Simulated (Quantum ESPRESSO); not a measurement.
**N K ELNES/XANES of Ca3GeN (Pm-3m) from DFT**

Aim: the near-edge shape at the N K edge of Ca3GeN (Pm-3m), and what the core hole does to it.

Program: Quantum ESPRESSO 7.5. Level of theory: X-ray absorption near-edge structure, plane-wave PAW LDA, one-electron final states by a Lanczos continued fraction. Results are calculated unless marked as measured.

## Step 1: Starting point

It takes space group Pm-3m (No. 221, cubic). Conventional cell: a = 4.757 Å, b = 4.757 Å, c = 4.757 Å, α = 90.00°, β = 90.00°, γ = 90.00°. Ge has 12 Ca at 3.36 Å nearest. Ca has 2 N at 2.38 Å nearest. Nearest to N lie 6 Ca at 2.38 Å. Farther neighbours and most contacts between anions are not listed.

## Step 2: The field without a hole

The ground state comes first: it tells whether the system has a gap, which decides how the excited electron is treated.

scf.in reads:

```
&control
   calculation='scf', prefix='x', pseudo_dir='../pp', outdir='tmp', tprnfor=.true.
/
&system
   ibrav=0, nat=5, ntyp=3, nbnd=24
   ecutwfc=46, ecutrho=370
   occupations='smearing', smearing='mv', degauss=0.015
/
&electrons
   conv_thr=5.0e-08, electron_maxstep=120
   mixing_beta=0.5
/
ATOMIC_SPECIES
Ge 1.0 Ge.lda-n-kjpaw.UPF
Ca 1.0 Ca.lda-spn-kjpaw.UPF
N3 1.0 N.lda-n-kjpaw.UPF
CELL_PARAMETERS angstrom
  4.75730000 0.00000000 0.00000000
  0.00000000 4.75730000 0.00000000
  0.00000000 0.00000000 4.75730000
ATOMIC_POSITIONS crystal
Ge   0.00000000 0.00000000 0.00000000
Ca   0.50000000 0.50000000 0.00000000
Ca   0.50000000 0.00000000 0.50000000
Ca   0.00000000 0.50000000 0.50000000
N3   0.50000000 0.50000000 0.50000000
K_POINTS automatic
6 6 6 0 0 0
```

Ge.lda-n-kjpaw.ld1.in reads:

```
&input
   title='Ge', zed=32., rel=1, iswitch=3, dft='PZ',
   config='[Ar] 4s2 4p2 3d10 4d-1'
/
&inputp
   file_pseudopw='Ge.lda-n-kjpaw.UPF', author='',
   lpaw=.true.,
   pseudotype=3,
   lloc=2,
   which_augfun='PSQ',
   rmatch_augfun_nc=.true.,
   nlcc=.true.,
   new_core_ps=.true.,
   rcore=1.8,
   tm=.true.,
   lgipaw_reconstruction=.true., use_paw_as_gipaw=.true.
/
5
4S  1  0  2.00  0.00  1.50  1.70  0.0
4S  1  0  0.00  0.30  1.50  1.70  0.0
4P  2  1  2.00  0.00  1.50  2.00  0.0
4P  2  1  0.00  0.30  1.50  2.00  0.0
4D  3  2 -2.00  0.50  2.20  2.20  0.0
```

Ca.lda-spn-kjpaw.ld1.in reads:

```
&input
   title='Ca', zed=20., rel=1, iswitch=3, dft='PZ',
   config='[Ar] 4s2 4p0 3d-1'
/
&inputp
   file_pseudopw='Ca.lda-spn-kjpaw.UPF', author='',
   lpaw=.true.,
   pseudotype=3,
   lloc=-1,
   rcloc=1.5,
   which_augfun='PSQ',
   rmatch_augfun_nc=.true.,
   nlcc=.true.,
   new_core_ps=.true.,
   rcore=1.0,
   tm=.true.,
   lgipaw_reconstruction=.true., use_paw_as_gipaw=.true.
/
6
3S  1  0  2.00  0.00  1.20  1.30  0.0
4S  2  0  2.00  0.00  1.20  1.30  0.0
3P  2  1  6.00  0.00  1.40  1.60  0.0
4P  3  1  0.00  0.00  1.40  1.60  0.0
3D  3  2  0.00  0.05  1.20  1.70  0.0
3D  3  2  0.00  1.00  1.20  1.70  0.0
```

N.lda-n-kjpaw.ld1.in reads:

```
&input
   title='N', zed=7., rel=1, iswitch=3, dft='PZ',
   config='[He] 2s2 2p3'
/
&inputp
   file_pseudopw='N.lda-n-kjpaw.UPF', author='',
   lpaw=.true.,
   pseudotype=3,
   lloc=-1,
   rcloc=1.2,
   which_augfun='PSQ',
   rmatch_augfun_nc=.true.,
   nlcc=.true.,
   new_core_ps=.true.,
   rcore=0.7,
   tm=.true.,
   lgipaw_reconstruction=.true., use_paw_as_gipaw=.true.
/
4
2S  1  0  2.00  0.00  1.00  1.30  0.0
2S  1  0  0.00  2.00  1.00  1.30  0.0
2P  2  1  3.00  0.00  0.90  1.35  0.0
2P  2  1  0.00  0.05  0.90  1.35  0.0
```

Command:

```sh
$ OMP_NUM_THREADS=1 mpirun --oversubscribe --bind-to none -np 4 pw.x -nk 4 -in scf.in > scf.out
```

Log:

```text
     [... banner and references ...]
using ibrav=0 with symmetry is DISCOURAGED, use correct ibrav instead

     G-vector sticks info
     --------------------

     Using Slab Decomposition

     bravais-lattice index     =            0
     lattice parameter (alat)  =       8.9900  a.u.
     unit-cell volume          =     726.5713 (a.u.)^3
     number of atoms/cell      =            5
     number of atomic types    =            3
     number of electrons       =        39.00
     number of Kohn-Sham states=           24
     kinetic-energy cutoff     =      46.0000  Ry
     charge density cutoff     =     370.0000  Ry
     scf convergence threshold =      5.0E-08
     mixing beta               =       0.5000
     number of iterations used =            8  plain     mixing
     Exchange-correlation= SLA  PZ   NOGX NOGC
                           (   1   1   0   0   0   0   0)

     celldm(1)=   8.989994  celldm(2)=   0.000000  celldm(3)=   0.000000
     celldm(4)=   0.000000  celldm(5)=   0.000000  celldm(6)=   0.000000

     crystal axes: (cart. coord. in units of alat)
               a(1) = (   1.000000   0.000000   0.000000 )
               a(2) = (   0.000000   1.000000   0.000000 )
               a(3) = (   0.000000   0.000000   1.000000 )

     reciprocal axes: (cart. coord. in units 2 pi/alat)
               b(1) = (  1.000000  0.000000  0.000000 )
               b(2) = (  0.000000  1.000000  0.000000 )
               b(3) = (  0.000000  0.000000  1.000000 )

     PseudoPot. #1 for Ge:     Pseudo is Projector augmented-wave + core cor, Zval =  4.0

     PseudoPot. #2 for Ca:     Pseudo is Projector augmented-wave + core cor, Zval = 10.0

     ../pp/N.lda-n-kjpaw.UPF
     Pseudo is Projector augmented-wave + core cor, Zval =  5.0
     Shape of augmentation charge: PSQ
     Using radial grid of 1085 points,  4 beta functions with:
                l(1) =   0
                l(2) =   0
                l(3) =   1
                l(4) =   1
     Q(r) pseudized with 0 coefficients

     atomic species   valence    mass     pseudopotential
     Ge                4.00     1.00000     Ge( 1.00)
     Ca               10.00     1.00000     Ca( 1.00)
     N3                5.00     1.00000     N ( 1.00)

     48 Sym. Ops., with inversion, found

   Cartesian axes

     site n.     atom                  positions (alat units)
         1        Ge     tau(   1) = (   0.0000000   0.0000000   0.0000000  )
         2        Ca     tau(   2) = (   0.5000000   0.5000000   0.0000000  )
         3        Ca     tau(   3) = (   0.5000000   0.0000000   0.5000000  )
         4        Ca     tau(   4) = (   0.0000000   0.5000000   0.5000000  )
         5        N3     tau(   5) = (   0.5000000   0.5000000   0.5000000  )

     number of k points=    20  Marzari-Vanderbilt smearing, width (Ry)=  0.0150
                       cart. coord. in units 2pi/alat
        k(    1) = (   0.0000000   0.0000000   0.0000000), wk =   0.0092593
        k(    2) = (   0.0000000   0.0000000   0.1666667), wk =   0.0555556
        k(    3) = (   0.0000000   0.0000000   0.3333333), wk =   0.0555556
        k(    4) = (   0.0000000   0.0000000  -0.5000000), wk =   0.0277778
        k(    5) = (   0.0000000   0.1666667   0.1666667), wk =   0.1111111
[...]
k(   18) = (   0.3333333   0.3333333  -0.5000000), wk =   0.1111111
        k(   19) = (   0.3333333  -0.5000000  -0.5000000), wk =   0.0555556
        k(   20) = (  -0.5000000  -0.5000000  -0.5000000), wk =   0.0092593

     Dense  grid:    87391 G-vectors     FFT dimensions: (  60,  60,  60)

     Smooth grid:    30647 G-vectors     FFT dimensions: (  40,  40,  40)

     Initial potential from superposition of free atoms

     starting charge      38.9868, renormalised to      39.0000
     Starting wfcs are   32 randomized atomic wfcs
     Checking if some PAW data can be deallocated...

[...]
total energy              =    -576.48394676 Ry
     estimated scf accuracy    <       0.02031972 Ry

[...]
c_bands:  1 eigenvalues not converged
[...]
total energy              =    -576.47836482 Ry
[...]
iteration # 18     ecut=    46.00 Ry     beta= 0.50
     Davidson diagonalization with overlap
     ethr =  6.03E-10,  avg # of iterations =  1.0

     total energy              =    -576.47836478 Ry
     estimated scf accuracy    <       0.00000021 Ry

     iteration # 19     ecut=    46.00 Ry     beta= 0.50
     Davidson diagonalization with overlap
     ethr =  5.39E-10,  avg # of iterations =  1.8

     total energy              =    -576.47836478 Ry
     estimated scf accuracy    <       0.00000006 Ry

     iteration # 20     ecut=    46.00 Ry     beta= 0.50
     Davidson diagonalization with overlap
     ethr =  1.45E-10,  avg # of iterations =  4.8

     End of self-consistent calculation

          k = 0.0000 0.0000 0.0000 (  3887 PWs)   bands (ev):

   -32.4256 -32.3174 -32.3174 -13.9248 -13.9248 -13.9248 -13.6963 -13.6963
   -13.6963 -13.4261 -13.4261 -13.4261  -4.9772  -0.5303   6.2155   6.2155
     6.2155   8.0081   8.0081   8.0188   8.0188   8.0188   8.9692   9.3276

          k = 0.0000 0.0000 0.1667 (  3831 PWs)   bands (ev):

   -32.4191 -32.3237 -32.3173 -13.9074 -13.9074 -13.9057 -13.7020 -13.7020
   -13.6988 -13.4689 -13.4379 -13.4379  -4.8732  -0.4435   5.7647   6.1920
[...]
k = 0.0000 0.0000 0.3333 (  3824 PWs)   bands (ev):

[...]
k = 0.0000 0.0000-0.5000 (  3804 PWs)   bands (ev):

[...]
k = 0.0000 0.1667 0.1667 (  3838 PWs)   bands (ev):

[...]
k = 0.0000 0.1667 0.3333 (  3834 PWs)   bands (ev):

[...]
k = 0.0000 0.1667-0.5000 (  3824 PWs)   bands (ev):

[...]
k = 0.0000 0.3333 0.3333 (  3820 PWs)   bands (ev):

[...]
k = 0.0000 0.3333-0.5000 (  3818 PWs)   bands (ev):

[...]
k = 0.0000-0.5000-0.5000 (  3836 PWs)   bands (ev):

[...]
k = 0.1667 0.1667 0.1667 (  3845 PWs)   bands (ev):

[...]
k = 0.1667 0.1667 0.3333 (  3835 PWs)   bands (ev):

[...]
k = 0.1667 0.1667-0.5000 (  3810 PWs)   bands (ev):

[...]
k = 0.1667 0.3333 0.3333 (  3824 PWs)   bands (ev):

[...]
k = 0.1667 0.3333-0.5000 (  3834 PWs)   bands (ev):

[...]
k = 0.1667-0.5000-0.5000 (  3844 PWs)   bands (ev):

[...]
k = 0.3333 0.3333 0.3333 (  3830 PWs)   bands (ev):

[...]
k = 0.3333 0.3333-0.5000 (  3834 PWs)   bands (ev):

[...]
k = 0.3333-0.5000-0.5000 (  3808 PWs)   bands (ev):

[...]
k =-0.5000-0.5000-0.5000 (  3840 PWs)   bands (ev):

   -32.3522 -32.3522 -32.3522 -14.1907 -13.9382 -13.9382 -13.9382 -13.5548
   -13.5548 -13.5548 -13.3369 -13.3369  -3.7412   0.0648   4.4515   4.4515
     4.4515   6.2559   6.2559   6.2559   9.6484   9.6484   9.6484  10.9399

     the Fermi energy is     6.8751 ev

!    total energy              =    -576.47836480 Ry
     total all-electron energy =     -8373.883316 Ry
     estimated scf accuracy    <          8.8E-10 Ry
     smearing contrib. (-TS)   =       0.00058736 Ry
     internal energy E=F+TS    =    -576.47895216 Ry

     The total energy is F=E-TS. E is the sum of the following terms:
     one-electron contribution =     -98.07891361 Ry
     hartree contribution      =      63.33328519 Ry
     xc contribution           =     -48.40827946 Ry
     ewald contribution        =    -168.82031753 Ry
     one-center paw contrib.   =    -324.50472676 Ry

     convergence has been achieved in  20 iterations

     Forces acting on atoms (cartesian axes, Ry/au):

     atom    1 type  1   force =     0.00000000    0.00000000    0.00000000
     atom    2 type  2   force =     0.00000000    0.00000000    0.00000000
     atom    3 type  2   force =     0.00000000    0.00000000    0.00000000
     atom    4 type  2   force =     0.00000000    0.00000000    0.00000000
     atom    5 type  3   force =     0.00000000    0.00000000    0.00000000

     Total force =     0.000000     Total SCF correction =     0.000000

     XML data file, charge density, pseudopotentials, collected wavefunctions

=------------------------------------------------------------------------------=
   JOB DONE.
=------------------------------------------------------------------------------=
```

It took 9.4 s on 4 MPI ranks of AMD EPYC 9R45, shared host; peak memory 0.18 GiB.

Absorbing atoms carry a label of their own (element plus a letter or digit), as the spectrum program needs them as separate species.

The mesh shows no gap, so the system is treated as a metal and the core electron is put at the Fermi level (neutral cell).

## Step 3: Spectrum without a core hole, N atom 5

Without a hole the spectrum is the empty density of states of the right symmetry on the absorber, weighted by matrix elements. It needs only the small cell and serves as the baseline.

The absorber has 6 Ca at 2.38 Å (octahedral, site symmetry m-3m).

xspectra.in reads:

```
&input_xspectra
   calculation='xanes_dipole', edge='K'
   prefix='x', outdir='tmp', xiabs=3, xe0=6.8751
   xonly_plot=.false., x_save_file='xanes.sav'
   xniter=3000, xcheck_conv=20, xerror=0.005
   xcoordcrys=.false., xepsilon(1)=1, xepsilon(2)=0, xepsilon(3)=0
/
&plot
   xnepoint=413, xemin=-10, xemax=45, terminator=.true., cut_occ_states=.true.
   xgamma=0.4
/
&pseudos
   filecore='../N.wfc'
/
&cut_occ
   cut_desmooth=0.1, cut_stepl=0.05, cut_stepu=0.05, cut_ierror=1e-5
/
6 6 6 0 0 0
```

Command:

```sh
$ OMP_NUM_THREADS=1 mpirun --oversubscribe --bind-to none -np 4 xspectra.x -nk 4 -in xspectra.in > xspectra.out
```

Log:

```text
     [... banner and references ...]
Reading input_file

     calculation: xanes_dipole

     xepsilon  [cartesian coordinates]:   1.000000   0.000000   0.000000

     xonly_plot: FALSE
        => complete calculation: Lanczos + spectrum plot

     filecore (core-wavefunction file): ../N.wfc

     main plot parameters:
        cut_occ_states: TRUE
        gamma_mode:  constant
        -> using xgamma [eV]:  0.40
        xemin [eV]: -10.00
        xemax [eV]:  45.00
        xnepoint:  413
        xe0 [eV]:   6.875100 (energy zero read in input file)

[...]
Results of STEP 1 successfully written in x_save_file
     x_save_file name:
     ->  xanes.sav
     x_save_file version:  2

     ... End STEP 1 ...

     ... Begin STEP 2 ...

     The spectrum is calculated using the following parameters:
        xe0 [eV]:    6.8751
        the occupied states are elimintate from the spectrum
        xemin [eV]: -10.00
        xemax [eV]:  45.00
        xnepoint:  413
        constant broadening parameter [eV]:    0.400
        Core level energy [eV]:  -409.9
         (from electron binding energy of neutral atoms in X-ray data booklet)

     Cross-section successfully written in xanes.dat

     ... End STEP 2 ...

                                END JOB XSpectra
```

The job ended after 17 s (4 MPI ranks; peak memory 0.15 GiB).

The N K spectrum, N atom 5, no core hole (energy from the energy zero of the input (xe0, at the border of filled and empty states); intensity scaled to a mean of 1 over the first 20 eV; the points at xe0, where the cut of filled states can leave a spike, are interpolated):

| E (eV) | intensity |
| --- | --- |
| -2.0 | 0.04 |
| -1.5 | 0.06 |
| -1.0 | 0.09 |
| -0.5 | 0.16 |
| 0.0 | 0.34 |
| 0.5 | 0.36 |
| 1.0 | 0.24 |
| 1.5 | 0.20 |
| 2.0 | 0.27 |
| 2.5 | 0.52 |
| 3.0 | 1.03 |
| 3.5 | 1.22 |
| 4.0 | 1.09 |
| 4.5 | 0.83 |
| 5.0 | 1.01 |
| 5.5 | 1.41 |
| 6.0 | 1.03 |
| 6.5 | 1.17 |
| 7.0 | 1.52 |
| 7.5 | 2.05 |
| 8.0 | 1.73 |
| 8.5 | 1.74 |
| 9.0 | 1.84 |
| 9.5 | 2.27 |
| 10.0 | 2.28 |
| 10.5 | 1.78 |
| 11.0 | 0.98 |
| 11.5 | 0.82 |
| 12.0 | 0.75 |
| 12.5 | 0.63 |
| 13.0 | 0.65 |
| 13.5 | 0.63 |
| 14.0 | 0.75 |
| 14.5 | 0.70 |
| 15.0 | 0.69 |
| 15.5 | 0.76 |
| 16.0 | 0.85 |
| 16.5 | 1.06 |
| 17.0 | 1.01 |
| 17.5 | 0.97 |
| 18.0 | 0.81 |
| 18.5 | 0.69 |
| 19.0 | 0.58 |
| 19.5 | 0.60 |
| 20.0 | 0.67 |
| 20.5 | 0.73 |
| 21.0 | 0.84 |
| 21.5 | 0.63 |
| 22.0 | 0.67 |
| 22.5 | 0.78 |
| 23.0 | 0.90 |
| 23.5 | 1.01 |
| 24.0 | 0.76 |
| 24.5 | 0.68 |
| 25.0 | 0.67 |
| 25.5 | 0.68 |
| 26.0 | 1.03 |
| 26.5 | 1.09 |
| 27.0 | 1.03 |
| 27.5 | 0.88 |
| 28.0 | 0.77 |
| 28.5 | 0.75 |
| 29.0 | 0.77 |
| 29.5 | 0.89 |
| 30.0 | 0.99 |
| 30.5 | 0.93 |
| 31.0 | 0.70 |
| 31.5 | 0.75 |
| 32.0 | 0.86 |

Main maxima below 24 eV (height): 0.3 eV (0.43), 3.6 eV (1.22), 5.5 eV (1.42), 7.5 eV (2.06), 8.3 eV (1.79), 9.9 eV (2.30) and 16.7 eV (1.08). A K edge sees empty p states on the absorber.

## Step 4: Another broadening

The final state's lifetime shortens with energy, so measured features broaden above the edge; the saved Lanczos coefficients are redrawn with a width that grows.

xspectra_plot.in reads:

```
&input_xspectra
   calculation='xanes_dipole', edge='K'
   prefix='x', outdir='tmp', xiabs=3, xe0=6.8751
   xonly_plot=.true., x_save_file='xanes.sav'
   xniter=3000, xcheck_conv=20, xerror=0.005
   xcoordcrys=.false., xepsilon(1)=1, xepsilon(2)=0, xepsilon(3)=0
/
&plot
   xnepoint=413, xemin=-10, xemax=45, terminator=.true., cut_occ_states=.true.
   gamma_mode='variable', gamma_energy(1)=4, gamma_energy(2)=25, gamma_value(1)=0.3, gamma_value(2)=2.5
/
&pseudos
   filecore='../N.wfc'
/
&cut_occ
   cut_desmooth=0.1, cut_stepl=0.05, cut_stepu=0.05, cut_ierror=1e-5
/
6 6 6 0 0 0
```

Command:

```sh
$ OMP_NUM_THREADS=1 xspectra.x -in xspectra_plot.in > xspectra_plot.out
```

Log:

```text
     [... banner and references ...]
Reading input_file
     -------------------------------------------------------------------------

     calculation: xanes_dipole

     xonly_plot: TRUE
        => only the spectrum plot

     main plot parameters:
        cut_occ_states: TRUE
        gamma_mode:  variable
        -> first, constant up to point ( 4.00, 0.30) [eV]
        -> then, linear up to point (25.00, 2.50) [eV]
        -> finally, constant up to xemax
        xemin [eV]: -10.00
        xemax [eV]:  45.00
        xnepoint:  413
[...]
xemin [eV]: -10.00
        xemax [eV]:  45.00
        xnepoint:  413
        energy-dependent broadening parameter:
         -> first, constant up to point ( 4.00, 0.30) [eV]
         -> then, linear up to point (25.00, 2.50) [eV]
         -> finally, constant up to xemax
        Core level energy [eV]:  -409.9
         (from electron binding energy of neutral atoms in X-ray data booklet)

     Cross-section successfully written in xanes.dat

     -------------------------------------------------------------------------
                                END JOB XSpectra
     -------------------------------------------------------------------------
[key lines of the parts left out:]
Fermi level [eV]:   7.0898
```

It took 2 s on 1 MPI rank; peak memory 0.05 GiB.

With a Lorentzian half width 0.3 eV up to 4 eV, rising linearly to 2.5 eV at 25 eV, the maxima are 0.1 eV (0.54), 3.6 eV (1.32), 5.5 eV (1.37), 7.5 eV (1.78), 9.5 eV (1.88) and 16.7 eV (0.86).

## Step 5: Supercell without a hole, the energy reference

The photon energy needs a difference of total energies, so the cell and mesh of the coming hole run are first run without a hole.

scf.in reads:

```
&control
   calculation='scf', prefix='x', pseudo_dir='../pp', outdir='tmp', tprnfor=.true.
/
&system
   ibrav=0, nat=10, ntyp=3, nbnd=48
   ecutwfc=46, ecutrho=370
   occupations='smearing', smearing='mv', degauss=0.015
/
&electrons
   conv_thr=1.0e-07, electron_maxstep=120
   mixing_beta=0.5
/
ATOMIC_SPECIES
Ge 1.0 Ge.lda-n-kjpaw.UPF
Ca 1.0 Ca.lda-spn-kjpaw.UPF
N 1.0 N.lda-n-kjpaw.UPF
CELL_PARAMETERS angstrom
  4.75730000 0.00000000 4.75730000
  0.00000000 4.75730000 4.75730000
  0.00000000 -4.75730000 4.75730000
ATOMIC_POSITIONS crystal
Ge   0.00000000 0.00000000 0.00000000
Ge   0.00000000 0.50000000 0.50000000
Ca   0.50000000 0.00000000 0.50000000
Ca   0.50000000 0.50000000 0.00000000
Ca   0.50000000 0.00000000 0.00000000
Ca   0.50000000 0.50000000 0.50000000
Ca   0.00000000 0.50000000 0.00000000
Ca   0.00000000 0.00000000 0.50000000
N    0.50000000 0.25000000 0.75000000
N    0.50000000 0.75000000 0.25000000
K_POINTS automatic
5 5 5 0 0 0
```

Command:

```sh
$ OMP_NUM_THREADS=1 mpirun --oversubscribe --bind-to none -np 4 pw.x -nk 4 -in scf.in > scf.out
```

Log:

```text
     [... banner and references ...]
[banner, memory and clock lines left out]
Found identity + (  0.0000 -0.5000 -0.5000) symmetry
     This is a supercell, fractional translations are disabled
     using ibrav=0 with symmetry is DISCOURAGED, use correct ibrav instead

     G-vector sticks info

     bravais-lattice index     =            0
     lattice parameter (alat)  =      12.7138  a.u.
     unit-cell volume          =    1453.1425 (a.u.)^3
[...]
atom    1 type  1   force =     0.00000000    0.00000000    0.00000000
     atom    2 type  1   force =    -0.00000000    0.00000000   -0.00000000
     atom    3 type  2   force =     0.00000000    0.00000000   -0.00000000
[...]
atom    9 type  3   force =    -0.00000000   -0.00000000    0.00000000
     atom   10 type  3   force =     0.00000000    0.00000000   -0.00000000

     Total force =     0.000000     Total SCF correction =     0.000000

     XML data file, charge density, pseudopotentials, collected wavefunctions
[key lines of the parts left out:]
!    total energy              =   -1152.95639810 Ry
the Fermi energy is     6.8986 ev
convergence has been achieved in  35 iterations
```

Run time: 41 s. Hardware: 4 MPI ranks; peak memory 0.33 GiB; 2.7 min of CPU time.

Reference energy: -227864.969 eV with the cores included.

(Part 1 of 3 ends here.)

[Banner, clock and machine lines of the logs are left out without a mark of their own.]

[Logs are printed without paths, hosts, clocks, repeated set-up lines and the standing remarks that a program may print on its own settings, such as how far it seeks lower states.]

[Hosts, paths, dates, database ids (printed as entryN), source tags and the programs' standing remarks are cut or masked in the printed files.]

[Lists of maxima count a maximum above −3 eV only where it reaches 4 % of the highest in the window and stands out from its surroundings by 2 % of it (1.5 % where it reaches 55 %); shoulders and weaker maxima are passed over, and of the rest the first, up to two pre-edge ones and the few strongest are named.]
